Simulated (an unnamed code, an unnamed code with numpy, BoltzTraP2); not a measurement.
## KNaF2 (invented, alpha-NaFeO2 type): pressure against V/V0, fitted and tested on a withheld row

System: KNaF2 (invented, alpha-NaFeO2 type), 1 Na, 1 K and 2 F in the cell, space group R-3m. Cell as run: a = 6.144, b = 6.144, c = 6.144 Å, angles 33.1, 33.1, 33.1°, 4 atoms. From the study “KNaF2 (invented, alpha-NaFeO2 type): band edges against volume”.

Method: DFT PBEsol, scalar-relativistic, plane waves, PAW (unnamed code). Settings shared by all rows: cutoff 420 eV, 9×9×9 k-mesh. A parabola through the 4 points from -2.0 to 1.3 GPa with the conduction minimum at Γ gives a gap of 6.08 eV and a slope of 126 meV/GPa at zero pressure. Semilocal functionals usually give gaps that are too small, and light masses that are too light along with them. The structure was built on a prototype and is not known to exist; its stability against other structures was not tested.

Results; the value marked ? is withheld:

```tsv
V/V0	pressure (GPa)
0.85	9.20
0.9	5.21
0.94	2.76
0.97	1.26
1	0.00
1.03	?
1.06	-1.96
```

**Question.** Fit the rows given and predict the pressure at V/V0 = 1.03.

**Law.** The bulk modulus is B = −dP/d ln V, and it changes with volume, so the pressure is fitted as a parabola in u = ln(V/0.97). In symbols, P = c0 + c1 u + c2 u², with pressure in GPa.

**Fit.** Least squares on 6 rows gives c0 = 1.2372, c1 = -45.5194 and c2 = 110.284.

```tsv
V/V0	u	computed	fit	computed − fit
0.85	-0.13206	9.20	9.172	0.028
0.9	-0.074901	5.21	5.265	-0.055
0.94	-0.031416	2.76	2.776	-0.016
0.97	0	1.26	1.237	0.023
1	0.030459	0.00	-0.047	0.047
1.06	0.088728	-1.96	-1.933	-0.027
```

At V = 0.97, where u = 0, the slope gives B = −dP/d ln V = 45.5 GPa. The fit crosses zero pressure at u = 0.0293, V = 0.9988.

**Prediction.** At V/V0 = 1.03, u = 0.060018, so the law predicts -1.098 GPa. The computed value is -1.06 GPa, 0.038 above the prediction. The row lies between fitted rows, so this is an interpolation. The miss is about equal to the rms residual of the fit, 0.035.

Measured cost of this study's runs, whether or not they are used above (PBEsol, KNaF2, 4 atoms), all on 4 threads of Arm Neoverse V2, shared host:

| program | run | k-mesh | cutoff | dense mesh | runs | wall time |
| --- | --- | --- | --- | --- | --- | --- |
| unnamed code | SCF | 6×6×6 | 420 eV | – | 1 | 0.63 s |
| unnamed code | cell relaxation | 6×6×6 | 420 eV | – | 1 | 3.5 s |
| unnamed code | cell relaxation | 9×9×9 | 420 eV | – | 8 | 4.2 to 8.2 s each |
| unnamed code | SCF, dense-mesh levels and bands, from a saved state | 9×9×9 | 420 eV | 18×18×18 | 7 | 6.2 to 8.4 s each |
| unnamed code | SCF and states at listed k-points, from a saved state | 9×9×9 | 420 eV | – | 21 | 1.3 to 3.2 s each |
| BoltzTraP2 | BoltzTraP2 interpolation and integration | – | – | 18×18×18 | 7 | 5.4 to 6.2 s each |

[Launcher and loader lines and one remark on files are left out of these logs.]

[Logs are printed without paths, hosts, clocks, repeated set-up lines and the standing remarks that a program may print on its own settings, such as how far it seeks lower states.]

[Hosts, paths, dates, database ids (printed as entryN), source tags and the programs' standing remarks are cut or masked in the printed files.]
